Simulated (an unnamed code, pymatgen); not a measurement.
## Simulating diffraction from Nb2BN

Wanted: positions, intensities and indices of the lines of Nb2BN. A made-up structure: cell and coordinates come from a r2SCAN relaxation of a made-up starting structure.

Library: pymatgen 2026.9.24; kinematic powder neutron diffraction, constant wavelength, bound coherent scattering lengths of natural elements, Lorentz factor 1/(sin² θ cos θ), nuclear scattering alone.

## Run 1: neutrons of λ = 1 Å (absorption by B left out)

sample.cif:

```cif
data_sample
_cell_length_a 3.18217
_cell_length_b 3.18217
_cell_length_c 15.74686
_cell_angle_alpha 90.0000
_cell_angle_beta 90.0000
_cell_angle_gamma 120.0000
_space_group_name_H-M_alt 'R-3m'
_space_group_IT_number 166
loop_
_space_group_symop_operation_xyz
  'x,y,z'
  '-x,-y,-z'
  '-y,x-y,z'
  'y,-x+y,-z'
  '-x+y,-x,z'
  'x-y,x,-z'
  'y,x,-z'
  '-y,-x,z'
  'x-y,-y,-z'
  '-x+y,y,z'
  '-x,-x+y,-z'
  'x,x-y,z'
  'x+666667/1000000,y+333333/1000000,z+333333/1000000'
  '-x+666667/1000000,-y+333333/1000000,-z+333333/1000000'
  '-y+666667/1000000,x-y+333333/1000000,z+333333/1000000'
  'y+666667/1000000,-x+y+333333/1000000,-z+333333/1000000'
  '-x+y+666667/1000000,-x+333333/1000000,z+333333/1000000'
  'x-y+666667/1000000,x+333333/1000000,-z+333333/1000000'
  'y+666667/1000000,x+333333/1000000,-z+333333/1000000'
  '-y+666667/1000000,-x+333333/1000000,z+333333/1000000'
  'x-y+666667/1000000,-y+333333/1000000,-z+333333/1000000'
  '-x+y+666667/1000000,y+333333/1000000,z+333333/1000000'
  '-x+666667/1000000,-x+y+333333/1000000,-z+333333/1000000'
  'x+666667/1000000,x-y+333333/1000000,z+333333/1000000'
  'x+333333/1000000,y+666667/1000000,z+666667/1000000'
  '-x+333333/1000000,-y+666667/1000000,-z+666667/1000000'
  '-y+333333/1000000,x-y+666667/1000000,z+666667/1000000'
  'y+333333/1000000,-x+y+666667/1000000,-z+666667/1000000'
  '-x+y+333333/1000000,-x+666667/1000000,z+666667/1000000'
  'x-y+333333/1000000,x+666667/1000000,-z+666667/1000000'
  'y+333333/1000000,x+666667/1000000,-z+666667/1000000'
  '-y+333333/1000000,-x+666667/1000000,z+666667/1000000'
  'x-y+333333/1000000,-y+666667/1000000,-z+666667/1000000'
  '-x+y+333333/1000000,y+666667/1000000,z+666667/1000000'
  '-x+333333/1000000,-x+y+666667/1000000,-z+666667/1000000'
  'x+333333/1000000,x-y+666667/1000000,z+666667/1000000'
loop_
_atom_site_label
_atom_site_type_symbol
_atom_site_fract_x
_atom_site_fract_y
_atom_site_fract_z
_atom_site_occupancy
  Nb1 Nb 0.333333 0.666667 0.91901 1
  N1 N 0.666667 0.333333 0.833333 1
  B1 B 0.000000 0.000000 0.000000 1
```

Contents of run.py:

```python
from pymatgen.analysis.diffraction.neutron import NDCalculator
from pymatgen.core import Structure

s = Structure.from_file("sample.cif")
print(s.composition.formula, "|", len(s), "sites | density %.3f g/cm^3" % s.density)
calc = NDCalculator(wavelength=1, debye_waller_factors={"Nb": 0.64, "N": 1.23, "B": 0.95})
pat = calc.get_pattern(s, two_theta_range=(2, 75))
print("2theta      d       I   hkl x multiplicity")
for tt, d, i, hkls in zip(pat.x, pat.d_hkls, pat.y, pat.hkls):
    if i >= 2:
        print("%7.3f %7.4f %7.2f  " % (tt, d, i) + " ".join("(" + " ".join(map(str, h["hkl"])) + ")x%d" % h["multiplicity"] for h in hkls))
```

```console
$ python run.py
```

```text
Nb6 B3 N3 | 12 sites | density 7.598 g/cm^3
2theta      d       I   hkl x multiplicity
 10.932  5.2490    2.67  (0 0 0 3)x2
 21.228  2.7146    3.10  (1 0 -1 1)x12
 25.591  2.2576  100.00  (1 0 -1 4)x12
 27.901  2.0739    2.47  (1 0 -1 5)x12
 36.379  1.6017   47.18  (1 0 -1 8)x12
 36.631  1.5911   46.81  (2 -1 -1 0)x6
 44.795  1.3122    9.88  (0 0 0 12)x2
 45.219  1.3006   29.45  (2 0 -2 4)x12
 52.583  1.1288   20.87  (2 0 -2 8)x12
 59.194  1.0124   31.56  (2 -1 -1 12)x12
 59.543  1.0070   31.58  (3 -1 -2 4)x24
 65.294  0.9268   12.42  (1 0 -1 16)x12
 65.789  0.9207   24.95  (3 -1 -2 8)x24
 65.953  0.9186   12.49  (3 0 -3 0)x6
```

Run time: 1.2 s on 4 threads of Arm Neoverse V2 (shared host), peak memory 0.16 GiB.

14 lines are printed; the strongest is 104 at 25.59° (d = 2.258 Å).

**Reading.** The cell of run 1 is trigonal, R-3m. All indices obey -h+k+l=3n, so the lattice is rhombohedrally centred (R). The space group sets no further condition on zones or rows. Absences alone leave R3, R-3, R32, R3m and R-3m; intensities must choose among them. pymatgen writes hexagonal indices with four numbers and prints one member of each family of equal d, which need not be the member that the centring allows; its multiplicities count absent members too.

[Logs are printed without paths, hosts, clocks, repeated set-up lines and the standing remarks that a program may print on its own settings, such as how far it seeks lower states.]

[A formula made up here can match a known compound.]
